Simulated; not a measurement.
# NbB2/AlN/Cd: conductance for both polarities, part 2 of 6

Wanted: the change of resistance of NbB2/AlN/Cd with the barrier's polarity. The lower electrode is NbB2 AlB2(0001), the upper one Cd hcp(0001); the barrier is AlN wurtzite(0001) (whole bilayers). In the first transport cell, after relaxation, the nearest pair of electrode and barrier is Nb–N at 2.61 Å, at a slant, at the lower face and Cd–Al at 3.12 Å, at a slant, at the upper one. All share a net of side 3.12 Å, which strains the lower electrode by +0.3 %, the upper one by +3.0 % and the barrier by -0.3 %, against typed lattice constants near PBE's. The first steps treat the bulk electrodes alone.

PBE DFT, plane waves, PAW files (the session's first sound run).

So far: Set-up; The strained electrode, 3 atoms, electrode NbB2 AlB2(0001).

## 3. Layer spacing of the electrode, 2 atoms, electrode Cd hcp(0001)

System of this step: Cd. Symmetry: P6_3/mmc, No. 194, hexagonal system. The conventional cell has a = 3.120 Å, b = 3.120 Å, c = 5.581 Å, α = 90.00°, β = 90.00°, γ = 120.00°. Nearest to Cd lie 12 Cd at 3.12 to 3.32 Å.

The electrode is held to the junction's net and relaxed along the normal; its spacing is used for the ideal lead layers.

The input, input.yaml:

```yaml
crystal:
  lattice:
    - [3.12, 0.0, 0.0]
    - [-1.56, 2.7019992598, 0.0]
    - [0.0, 0.0, 5.5814851485]
  atoms:
    - { symbol: Cd, position: [0.0, 0.0, 0.0] }
    - { symbol: Cd, position: [0.3333333333, 0.6666666667, 0.5] }
kpoints:
  mp_grid: { grid: [12, 12, 6] }
scf:
  occupations: { method: fermi_dirac, width: 0.1 }
  max_iter: 150
hamiltonian:
  xc: pbe
relax:
  f_tol: 0.01
  max_steps: 40
  cell: { fix: [a, b, angles] }
```

On the command line:

```
$ dft run input.yaml --threads 4 --pin off --max-ram 10240MiB --backend cpu --events-out ev --progress --plain --runs-dir out
```

Numbers of over 12 decimals in the logs are rounded to 6 here.

The log of the run:

```text
[...]
Crystal: 2 atoms, lattice volume = 47.053 Å³
Basis set: ecut = 420 eV, 907 PW (Γ), exchange–correlation on 48×48×80 points (8 copies of the dense FFT grid, shifted against one another)
Bands: 24, of which v1, the nominal top of the filled ones, is band 20 counted from 1 (19 counted from 0)
Symmetry: 24 space group operations
[...]
k-points: 76 of 864
[...]
SCF iter   1: F=—  HF=-16508.887376 eV  |F-HF|=—  |Δ(HF+E_count)|=         —  Δρ=5.57e-4  dr2=8.73e-5  ethr=1.77e-3  ⟨swp⟩=5.5  Hψ=6988  notcnv=0
[...]
SCF iter   6: F=-16508.888001 eV  HF=-16508.888001 eV  |F-HF|=5.31e-10  |Δ(HF+E_count)|=   2.50e-8  Δρ=2.61e-6  dr2=2.79e-9  ethr=9.20e-11  ⟨swp⟩=1.9  Hψ=5924  notcnv=0
SCF 1 converged in 6 iterations: F = -16508.888001 eV  dr2 = 2.79e-9
[...]
relax step   1: F+E_penalty+E_count = -16508.88800083 eV  Δ(F+E_penalty+E_count) = +0.000e0 eV  max|allowed force component| = 1.110e-16 eV/Å  Δτ_max = 0.0000 Å  P = -1.157 GPa  Ω = 47.053 Å³  fix = [a, b, alpha, beta, gamma]  reactions: a -1.643, b -1.643 GPa  (6 SCF iters, dr2 threshold 1.00e-7 eV, accepted)
Crystal: 2 atoms, lattice volume = 46.967 Å³
[...]
SCF iter   4: F=-16508.888134 eV  HF=-16508.888134 eV  |F-HF|=3.30e-9  |Δ(HF+E_count)|=   9.44e-9  Δρ=4.05e-6  dr2=8.17e-9  ethr=2.14e-10  ⟨swp⟩=4.0  Hψ=5802  notcnv=0
SCF 2 converged in 4 iterations: F = -16508.888134 eV  dr2 = 8.17e-9
relax step   2: F+E_penalty+E_count = -16508.88813395 eV  Δ(F+E_penalty+E_count) = -1.331e-4 eV  max|allowed force component| = 1.110e-16 eV/Å  Δτ_max = 0.0000 Å  P = -1.098 GPa  Ω = 46.967 Å³  energy of the carried Pulay correction = +3.179e-5 eV  fix = [a, b, alpha, beta, gamma]  reactions: a -1.551, b -1.551 GPa  (4 SCF iters, dr2 threshold 8.58e-8 eV, accepted)
Crystal: 2 atoms, lattice volume = 44.684 Å³
Basis set: ecut = 420 eV, 881 PW (Γ), exchange–correlation on 48×48×80 points (8 copies of the dense FFT grid, shifted against one another)
[...]
SCF iter   6: F=-16508.891003 eV  HF=-16508.891003 eV  |F-HF|=3.64e-12  |Δ(HF+E_count)|=   1.22e-8  Δρ=3.97e-6  dr2=6.91e-9  ethr=2.31e-10  ⟨swp⟩=4.0  Hψ=5628  notcnv=0
SCF 3 converged in 6 iterations: F = -16508.891003 eV  dr2 = 6.91e-9
relax step   3: F+E_penalty+E_count = -16508.89100315 eV  Δ(F+E_penalty+E_count) = -2.869e-3 eV  max|allowed force component| = 3.701e-17 eV/Å  Δτ_max = 0.0000 Å  P = +0.704 GPa  Ω = 44.684 Å³  energy of the carried Pulay correction = +9.103e-4 eV  fix = [a, b, alpha, beta, gamma]  reactions: a +0.935, b +0.935 GPa  (6 SCF iters, dr2 threshold 9.26e-8 eV, accepted)
[...]
relax step   4: F+E_penalty+E_count = -16508.88997648 eV  Δ(F+E_penalty+E_count) = +1.027e-3 eV  max|allowed force component| = 1.665e-16 eV/Å  Δτ_max = 0.0000 Å  P = -0.371 GPa  Ω = 45.957 Å³  energy of the carried Pulay correction = +4.121e-4 eV  fix = [a, b, alpha, beta, gamma]  (5 SCF iters, dr2 threshold 1.47e-7 eV, rejected (line search))
[...]
relax step   5: F+E_penalty+E_count = -16508.89112607 eV  Δ(F+E_penalty+E_count) = -1.229e-4 eV  max|allowed force component| = 1.665e-16 eV/Å  Δτ_max = 0.0000 Å  P = +0.358 GPa  Ω = 45.066 Å³  energy of the carried Pulay correction = +7.585e-4 eV  fix = [a, b, alpha, beta, gamma]  reactions: a +0.534, b +0.534 GPa  (8 SCF iters, accepted)
Basis set: ecut = 420 eV, 893 PW (Γ), exchange–correlation on 48×48×72 points (8 copies of the dense FFT grid, shifted against one another)
[...]
SCF iter   5: F=-16508.890360 eV  HF=-16508.890360 eV  |F-HF|=3.64e-12  |Δ(HF+E_count)|=  3.24e-10  Δρ=1.49e-7  dr2=1.17e-11  ethr=1.00e-12  ⟨swp⟩=3.1  Hψ=8439  notcnv=0
SCF 6 converged in 5 iterations: F = -16508.890360 eV  dr2 = 1.17e-11
relax step   6: F+E_penalty+E_count = -16508.89036009 eV  Δ(F+E_penalty+E_count) = +7.660e-4 eV  max|allowed force component| = 1.388e-16 eV/Å  Δτ_max = 0.0000 Å  P = +0.356 GPa  Ω = 45.066 Å³  fix = [a, b, alpha, beta, gamma]  reactions: a +0.533, b +0.533 GPa  stress off target by 9.04e-4 GPa on what of the cell is left free  SCF on the basis re-selected at this cell (its energy is not comparable with the rows above)  (5 SCF iters)
basis re-selected at this cell: Δ(F+E_penalty+E_count) = +7.660e-4 eV, ΔP = -0.002 GPa vs the last step (what re-selecting the basis moved, of the pressure what is left beyond the Pulay correction that the steps carried, after the strain that the cell walked since its last selection, with what the two solves' SCF thresholds leave and, on support functions, any second-order correction that the steps lacked; it is no measure of the basis error at this ecutwfc). The dense FFT grid was sized anew with the basis: this SCF ran on 24×24×36 points, the steps before it on 24×24×40, so part of this shift can come from that change (see relax.cell in the input reference). [rest of the remark cut]
SCF converged after 5 iterations
Free energy (F): -16508.890360 eV
[...]
Internal energy: -16508.861203 eV  (E = F + TS)
E sigma→0 (E₀):  -16508.875782 eV
Entropy (-TS):   -0.029157 eV (-14.578 meV/atom)
Fermi energy:    13.996657 eV
[...]
--- Stress (GPa, compression-positive) ---
        0.533332      -0.000000       0.000000
        0.000000       0.533332       0.000000
        0.000000       0.000000       0.000904
  P = ⅓ Tr σ = 0.3559 GPa (3.559 kbar)
--- Relaxed structure (5 steps of the walk, 4 accepted, 1 SCFs on fresh bases) ---
[...]
cell:  # Å, volume = 45.0660 Å³
    - [3.120000, 0, 0.0]
    - [-1.560000, 2.701999, 0.0]
    - [0.0, 0.0, 5.345751]
  atoms:
    - { symbol: Cd, position: [9.251858539620039e-18, -5.088522196306338e-17, 0.0] }
    - { symbol: Cd, position: [0.333333, 0.666667, 0.5] }
```

It took 5 s on 4 threads of Arm Neoverse V2, shared host; peak memory 0.38 GiB.

Step by step:

| step | energy less that of the first step (eV) | largest force component (eV/Å) | pressure (GPa) | volume (Å³) |
| --- | --- | --- | --- | --- |
| 1 | 0.0000 | 0.0000 | -1.16 | 47.05 |
| 2 | -0.0001 | 0.0000 | -1.10 | 46.97 |
| 3 | -0.0030 | 0.0000 | 0.70 | 44.68 |
| 4 | -0.0020 | 0.0000 | -0.37 | 45.96 |
| 5 | -0.0031 | 0.0000 | 0.36 | 45.07 |
| 6* | -0.0024 | 0.0000 | 0.36 | 45.07 |

Relaxation steps marked * repeat the geometry before them on a plane-wave basis chosen anew for their cell, so energy and pressure can jump there. Relaxation step 4 was tried and not accepted.

Forces are held to the 24 operations that the run works with; a distortion that breaks them can't arise in this run.

| conventional cell, symmetrised | before | after | change |
| --- | --- | --- | --- |
| a (Å) | 3.120 | 3.120 | -0.0 % |
| b (Å) | 3.120 | 3.120 | -0.0 % |
| c (Å) | 5.581 | 5.346 | -4.2 % |
| volume (Å³/atom) | 23.53 | 22.53 | -4.2 % |

The relaxed structure:

```xyz
2
Lattice="3.1200 0.0000 0.0000 -1.5600 2.7020 0.0000 0.0000 0.0000 5.3458" Properties=species:S:1:pos:R:3 pbc="T T T"
Cd    0.0000    0.0000    0.0000
Cd    0.0000    1.8013    2.6729
```

This step gave:

- free energy: -16508.8904 eV
- Fermi energy: 14.00 eV
- pressure: 0.3559 GPa

## 4. Relaxation, box 41.1 Å, polarity N face on the lower electrode

System of this step: NbB2/AlN/Cd. The cell holds 18 atoms: 4 B, 2 Nb, 4 N, 4 Al and 4 Cd. Cell: a = 3.120 Å, b = 3.120 Å, c = 41.079 Å, α = 90.0°, β = 90.0°, γ = 120.0°. Vacuum lies along c.

The starting distances are typed guesses, too rough for a quantity that is exponential in distance. A short slab in vacuum serves: only the barrier and the layers next to it are taken over, and later cells can add or drop layers in the barrier's middle. The dipole correction removes the field that unlike faces would set up across the vacuum.

The input, input.yaml:

```yaml
crystal:
  lattice:
    - [3.12, 0.0, 0.0]
    - [-1.56, 2.7019992598, 0.0]
    - [0.0, 0.0, 41.0787502066]
  atoms:
    - { symbol: B, position: [0.33333333, 0.66666667, 0.1947478918] }
    - { symbol: B, position: [0.66666667, 0.33333333, 0.1947478918] }
    - { symbol: Nb, position: [0.0, 0.0, 0.2350671239] }
    - { symbol: B, position: [0.33333333, 0.66666667, 0.2753863561] }
    - { symbol: B, position: [0.66666667, 0.33333333, 0.2753863561] }
    - { symbol: Nb, position: [0.0, 0.0, 0.3157055882] }
    - { symbol: "N", position: [0.33333333, 0.66666667, 0.3543128535] }
    - { symbol: Al, position: [0.66666667, 0.33333333, 0.3687652106] }
    - { symbol: "N", position: [0.66666667, 0.33333333, 0.4155516548] }
    - { symbol: Al, position: [0.33333333, 0.66666667, 0.4300040118] }
    - { symbol: "N", position: [0.33333333, 0.66666667, 0.476790456] }
    - { symbol: Al, position: [0.66666667, 0.33333333, 0.4912428131] }
    - { symbol: "N", position: [0.66666667, 0.33333333, 0.5380292572] }
    - { symbol: Al, position: [0.33333333, 0.66666667, 0.5524816143] }
    - { symbol: Cd, position: [0.66666667, 0.33333333, 0.6014428959] }
    - { symbol: Cd, position: [0.33333333, 0.66666667, 0.6693793] }
    - { symbol: Cd, position: [0.66666667, 0.33333333, 0.7373157041] }
    - { symbol: Cd, position: [0.33333333, 0.66666667, 0.8052521082] }
kpoints:
  mp_grid: { grid: [8, 8, 1] }
scf:
  occupations: { method: fermi_dirac, width: 0.1 }
  max_iter: 150
hamiltonian:
  xc: pbe
efield:
  axis: 3
  dipole_correction: true
relax:
  f_tol: 0.04
  max_steps: 90
output:
  forces: true
```

The log of the run:

```text
[...]
Crystal: 18 atoms, lattice volume = 346.304 Å³
Basis set: ecut = 420 eV, 6713 PW (Γ), exchange–correlation on 48×48×576 points (8 copies of the dense FFT grid, shifted against one another)
Bands: 93, of which v1, the nominal top of the filled ones, is band 75 counted from 1 (74 counted from 0)
Symmetry: 6 space group operations
[...]
k-points: 10 of 64 (time reversal used)
[...]
SCF iter   1: F=—  HF=-46442.656886 eV  |F-HF|=—  |Δ(HF+E_count)|=         —  Δρ=4.28e-3  dr2=2.34e0  ethr=1.77e-3  p=0.079 e·Å  D=4.13e-2 V/Å  ΔV_dip=-1.69 eV  dr2_dipole=1.15e0  V_vac-E_F(+/−)=3.92/5.62 eV  ⟨swp⟩=11.5  Hψ=4839  notcnv=0  defer=20
efield: sawtooth ramp at fractional position 0.9500 (placed from the atoms, in the widest stretch of the axis that holds none; the zero of the levels goes with the place), width 0.1000; the density the first Hamiltonian is built on has a dipole p = 0.079 e·Å; the dipole correction subtracts the counter field D = 4.13e-2 V/Å, which shifts the + side's vacuum level by -1.69 eV against the − side's; the planar-averaged density in the ramp window peaks in size at 2.5e-5 e/Å³
[...]
SCF iter   2: F=—  HF=-46442.594849 eV  |F-HF|=—  |Δ(HF+E_count)|=   6.20e-2  Δρ=2.39e-3  dr2=2.16e-1  ethr=1.56e-3  p=0.115 e·Å  D=6.02e-2 V/Å  ΔV_dip=-2.47 eV  dr2_dipole=8.58e-2  V_vac-E_F(+/−)=3.94/6.41 eV  ⟨swp⟩=2.0  Hψ=1127  notcnv=0  defer=30
[...]
SCF iter   6: F=-46442.586872 eV  HF=-46442.586881 eV  |F-HF|=9.42e-6  |Δ(HF+E_count)|=   2.37e-5  Δρ=4.05e-5  dr2=1.13e-5  ethr=2.67e-8  p=0.107 e·Å  D=5.58e-2 V/Å  ΔV_dip=-2.29 eV  dr2_dipole=3.97e-7  V_vac-E_F(+/−)=3.93/6.22 eV  ⟨swp⟩=3.4  Hψ=3869  notcnv=0
SCF 1 converged in 6 iterations: F = -46442.586872 eV  dr2 = 1.13e-5
[...]
relax step   1: F+E_penalty+E_count = -46442.58687155 eV  Δ(F+E_penalty+E_count) = +0.000e0 eV  max|allowed force component| = 2.704e0 eV/Å  Δτ_max = 0.0000 Å  (6 SCF iters, dr2 threshold 4.00e-5 eV, accepted)
[...]
SCF iter   1: F=—  HF=-46443.340295 eV  |F-HF|=—  |Δ(HF+E_count)|=         —  Δρ=6.00e-3  dr2=9.59e-1  ethr=6.38e-4  p=0.107 e·Å  D=5.58e-2 V/Å  ΔV_dip=-2.29 eV  dr2_dipole=6.28e-1  V_vac-E_F(+/−)=3.99/6.28 eV  ⟨swp⟩=1.2  Hψ=3510  notcnv=0  defer=29
efield: sawtooth ramp at fractional position 0.9500 (handed on by an earlier solve), width 0.1000; the density the first Hamiltonian is built on has a dipole p = 0.107 e·Å; the dipole correction subtracts the counter field D = 5.58e-2 V/Å, which shifts the + side's vacuum level by -2.29 eV against the − side's; the planar-averaged density in the ramp window peaks in size at 5.8e-6 e/Å³
[...]
SCF iter   2: F=—  HF=-46443.315459 eV  |F-HF|=—  |Δ(HF+E_count)|=   2.48e-2  Δρ=3.59e-3  dr2=1.68e-1  ethr=6.38e-4  p=0.105 e·Å  D=5.46e-2 V/Å  ΔV_dip=-2.24 eV  dr2_dipole=7.17e-3  V_vac-E_F(+/−)=3.91/6.16 eV  ⟨swp⟩=2.7  Hψ=1455  notcnv=0  defer=29
[...]
SCF iter   6: F=-46443.288677 eV  HF=-46443.288681 eV  |F-HF|=4.56e-6  |Δ(HF+E_count)|=   4.09e-6  Δρ=4.00e-5  dr2=8.21e-6  ethr=4.24e-8  p=0.107 e·Å  D=5.61e-2 V/Å  ΔV_dip=-2.31 eV  dr2_dipole=1.72e-6  V_vac-E_F(+/−)=3.92/6.22 eV  ⟨swp⟩=4.0  Hψ=2704  notcnv=0
SCF 2 converged in 6 iterations: F = -46443.288677 eV  dr2 = 8.21e-6
relax step   2: F+E_penalty+E_count = -46443.28867666 eV  Δ(F+E_penalty+E_count) = -7.018e-1 eV  max|allowed force component| = 1.142e0 eV/Å  Δτ_max = 0.1949 Å  (6 SCF iters, dr2 threshold 1.00e-4 eV, accepted)
[...]
SCF iter   6: F=-46443.502495 eV  HF=-46443.502507 eV  |F-HF|=1.15e-5  |Δ(HF+E_count)|=   9.48e-6  Δρ=4.47e-5  dr2=1.16e-5  ethr=5.44e-8  p=0.108 e·Å  D=5.63e-2 V/Å  ΔV_dip=-2.31 eV  dr2_dipole=2.35e-6  V_vac-E_F(+/−)=3.92/6.23 eV  ⟨swp⟩=5.0  Hψ=3206  notcnv=0
SCF 3 converged in 6 iterations: F = -46443.502495 eV  dr2 = 1.16e-5
relax step   3: F+E_penalty+E_count = -46443.50249548 eV  Δ(F+E_penalty+E_count) = -2.138e-1 eV  max|allowed force component| = 2.506e-1 eV/Å  Δτ_max = 0.1947 Å  (6 SCF iters, dr2 threshold 8.16e-5 eV, accepted)
[...]
relax step   4: F+E_penalty+E_count = -46443.56729670 eV  Δ(F+E_penalty+E_count) = -6.480e-2 eV  max|allowed force component| = 1.537e-1 eV/Å  Δτ_max = 0.2000 Å  (7 SCF iters, dr2 threshold 3.92e-6 eV, accepted)
[...]
relax step   5: F+E_penalty+E_count = -46443.57615553 eV  Δ(F+E_penalty+E_count) = -8.859e-3 eV  max|allowed force component| = 6.135e-2 eV/Å  Δτ_max = 0.0677 Å  (8 SCF iters, accepted)
[...]
relax step   6: F+E_penalty+E_count = -46443.57632827 eV  Δ(F+E_penalty+E_count) = -1.727e-4 eV  max|allowed force component| = 7.712e-2 eV/Å  Δτ_max = 0.0117 Å  (6 SCF iters, accepted)
SCF iter   1: F=—  HF=-46443.576558 eV  |F-HF|=—  |Δ(HF+E_count)|=         —  Δρ=2.16e-4  dr2=1.71e-3  ethr=6.52e-6  p=0.107 e·Å  D=5.62e-2 V/Å  ΔV_dip=-2.31 eV  dr2_dipole=1.42e-4  V_vac-E_F(+/−)=3.92/6.23 eV  ⟨swp⟩=2.0  Hψ=1653  notcnv=0  defer=32
[...]
SCF iter   6: F=-46443.576568 eV  HF=-46443.576568 eV  |F-HF|=1.50e-8  |Δ(HF+E_count)|=   6.00e-8  Δρ=1.95e-6  dr2=1.64e-8  ethr=6.67e-11  p=0.107 e·Å  D=5.62e-2 V/Å  ΔV_dip=-2.31 eV  dr2_dipole=5.24e-9  V_vac-E_F(+/−)=3.92/6.22 eV  ⟨swp⟩=5.0  Hψ=3146  notcnv=0
SCF 7 converged in 6 iterations: F = -46443.576568 eV  dr2 = 1.64e-8
relax step   7: F+E_penalty+E_count = -46443.57656800 eV  Δ(F+E_penalty+E_count) = -2.397e-4 eV  max|allowed force component| = 4.551e-3 eV/Å  Δτ_max = 0.0035 Å  (6 SCF iters, accepted)
SCF converged after 6 iterations
Free energy (F): -46443.576568 eV
[...]
Internal energy: -46443.469293 eV  (E = F + TS)
E sigma→0 (E₀):  -46443.522930 eV
Entropy (-TS):   -0.107275 eV (-5.960 meV/atom)
Fermi energy:    7.257891 eV
Dipole field:    D = 0.056082 V/Å  (p = 0.107329 e·Å, saw-weighted, corrected)
Work function:   Φ+ = 3.9186 eV   Φ− = 6.2225 eV
Levels:          The Fermi level and band energies are counted from a zero that moves with the ramp; work functions are not
[...]
--- Forces (eV/Å), atoms counted from 1 ---
  atom   1  B      0.00000000    -0.00000000    -0.00081797
  atom   2  B      0.00000000     0.00000000     0.00253229
  atom   3  Nb     0.00000000    -0.00000000    -0.00057026
  atom   4  B      0.00000000    -0.00000000    -0.00150093
  atom   5  B      0.00000000     0.00000000    -0.00069016
  atom   6  Nb     0.00000000    -0.00000000     0.00040569
  atom   7  N      0.00000000    -0.00000000    -0.00260000
  atom   8  Al     0.00000000     0.00000000    -0.00025015
  atom   9  N      0.00000000     0.00000000     0.00064914
  atom  10  Al     0.00000000    -0.00000000     0.00330709
  atom  11  N      0.00000000     0.00000000     0.00309956
  atom  12  Al    -0.00000000     0.00000000    -0.00106705
  atom  13  N      0.00000000     0.00000000     0.00186738
  atom  14  Al     0.00000000    -0.00000000    -0.00455217
  atom  15  Cd     0.00000000    -0.00000000     0.00007218
  atom  16  Cd    -0.00000000     0.00000000     0.00000540
  atom  17  Cd     0.00000000    -0.00000000    -0.00043817
  atom  18  Cd     0.00000000     0.00000000     0.00053131
  max |Σ_I F_I| component: 1.68e-5 eV/Å
--- Relaxed structure (7 steps of the walk, 7 accepted, 0 SCFs on fresh bases) ---
  F+E_penalty+E_count = -46443.57656800 eV   max|allowed force component| = 4.551e-3 eV/Å
  atoms:
    - { symbol: B, position: [0.333333, 0.666667, 0.190232] }
    - { symbol: B, position: [0.666667, 0.333333, 0.190428] }
    - { symbol: Nb, position: [-4.679183361660526e-18, 0, 0.230265] }
    - { symbol: B, position: [0.333333, 0.666667, 0.270487] }
    - { symbol: B, position: [0.666667, 0.333333, 0.269878] }
    - { symbol: Nb, position: [-8.218241822958606e-18, 0, 0.307272] }
    - { symbol: N, position: [0.333333, 0.666667, 0.353304] }
    - { symbol: Al, position: [0.666667, 0.333333, 0.368798] }
    - { symbol: N, position: [0.666667, 0.333333, 0.415117] }
    - { symbol: Al, position: [0.333333, 0.666667, 0.430039] }
    - { symbol: N, position: [0.333333, 0.666667, 0.476376] }
    - { symbol: Al, position: [0.666667, 0.333333, 0.491369] }
    - { symbol: N, position: [0.666667, 0.333333, 0.537850] }
    - { symbol: Al, position: [0.333333, 0.666667, 0.553954] }
    - { symbol: Cd, position: [0.666667, 0.333333, 0.616102] }
    - { symbol: Cd, position: [0.333333, 0.666667, 0.679130] }
    - { symbol: Cd, position: [0.666667, 0.333333, 0.742446] }
    - { symbol: Cd, position: [0.333333, 0.666667, 0.808561] }
```

The job ended after 45 s (4 threads; peak memory 1 GiB; 2.9 min of CPU time).

Step by step:

| step | energy less that of the first step (eV) | largest force component (eV/Å) |
| --- | --- | --- |
| 1 | 0.0000 | 2.7036 |
| 2 | -0.7018 | 1.1423 |
| 3 | -0.9156 | 0.2506 |
| 4 | -0.9804 | 0.1537 |
| 5 | -0.9893 | 0.0614 |
| 6 | -0.9895 | 0.0771 |
| 7 | -0.9897 | 0.0046 |

Forces are held to the 6 operations that the run works with; a distortion that breaks them can't arise in this run.

The atoms that moved most (Å):

| atom | dx | dy | dz | length |
| --- | --- | --- | --- | --- |
| Cd15 | 0.000 | 0.000 | 0.602 | 0.602 |
| Cd16 | 0.000 | 0.000 | 0.401 | 0.401 |
| Nb6 | 0.000 | 0.000 | -0.346 | 0.346 |
| B5 | 0.000 | 0.000 | -0.226 | 0.226 |
| Cd17 | 0.000 | 0.000 | 0.211 | 0.211 |
| B4 | 0.000 | 0.000 | -0.201 | 0.201 |
| Nb3 | 0.000 | 0.000 | -0.197 | 0.197 |
| B1 | 0.000 | 0.000 | -0.186 | 0.186 |

The relaxed structure:

```cif
data_structure
_symmetry_space_group_name_H-M 'P 1'
_symmetry_Int_Tables_number 1
_cell_length_a 3.1200
_cell_length_b 3.1200
_cell_length_c 41.0788
_cell_angle_alpha 90.000
_cell_angle_beta 90.000
_cell_angle_gamma 120.000
_cell_volume 346.30
loop_
_atom_site_label
_atom_site_type_symbol
_atom_site_fract_x
_atom_site_fract_y
_atom_site_fract_z
_atom_site_occupancy
B1 B 0.33333 0.66667 0.19023 1
B2 B 0.66667 0.33333 0.19043 1
Nb3 Nb 0.00000 0.00000 0.23027 1
B4 B 0.33333 0.66667 0.27049 1
B5 B 0.66667 0.33333 0.26988 1
Nb6 Nb 0.00000 0.00000 0.30727 1
N7 N 0.33333 0.66667 0.35330 1
Al8 Al 0.66667 0.33333 0.36880 1
N9 N 0.66667 0.33333 0.41512 1
Al10 Al 0.33333 0.66667 0.43004 1
N11 N 0.33333 0.66667 0.47638 1
Al12 Al 0.66667 0.33333 0.49137 1
N13 N 0.66667 0.33333 0.53785 1
Al14 Al 0.33333 0.66667 0.55395 1
Cd15 Cd 0.66667 0.33333 0.61610 1
Cd16 Cd 0.33333 0.66667 0.67913 1
Cd17 Cd 0.66667 0.33333 0.74245 1
Cd18 Cd 0.33333 0.66667 0.80856 1
```

Numbers from this step:

```yaml
free_energy: -46443.5766 eV
fermi_energy: 7.258 eV
work_function_upper_face: 3.919 eV
work_function_lower_face: 6.223 eV
dipole_moment: 0.1073 e·Å
dipole_field: 0.05608 V/Å
```

The largest force component on a free atom ends at 0.0046 eV/Å. The work functions of the outer faces are 6.22 and 3.92 eV.

(Part 2 of 6 ends here.)

[Logs are printed without paths, hosts, clocks, repeated set-up lines and the standing remarks that a program may print on its own settings, such as how far it seeks lower states.]

[Hosts, paths, dates, database ids (printed as entryN), source tags and the programs' standing remarks are cut or masked in the printed files.]
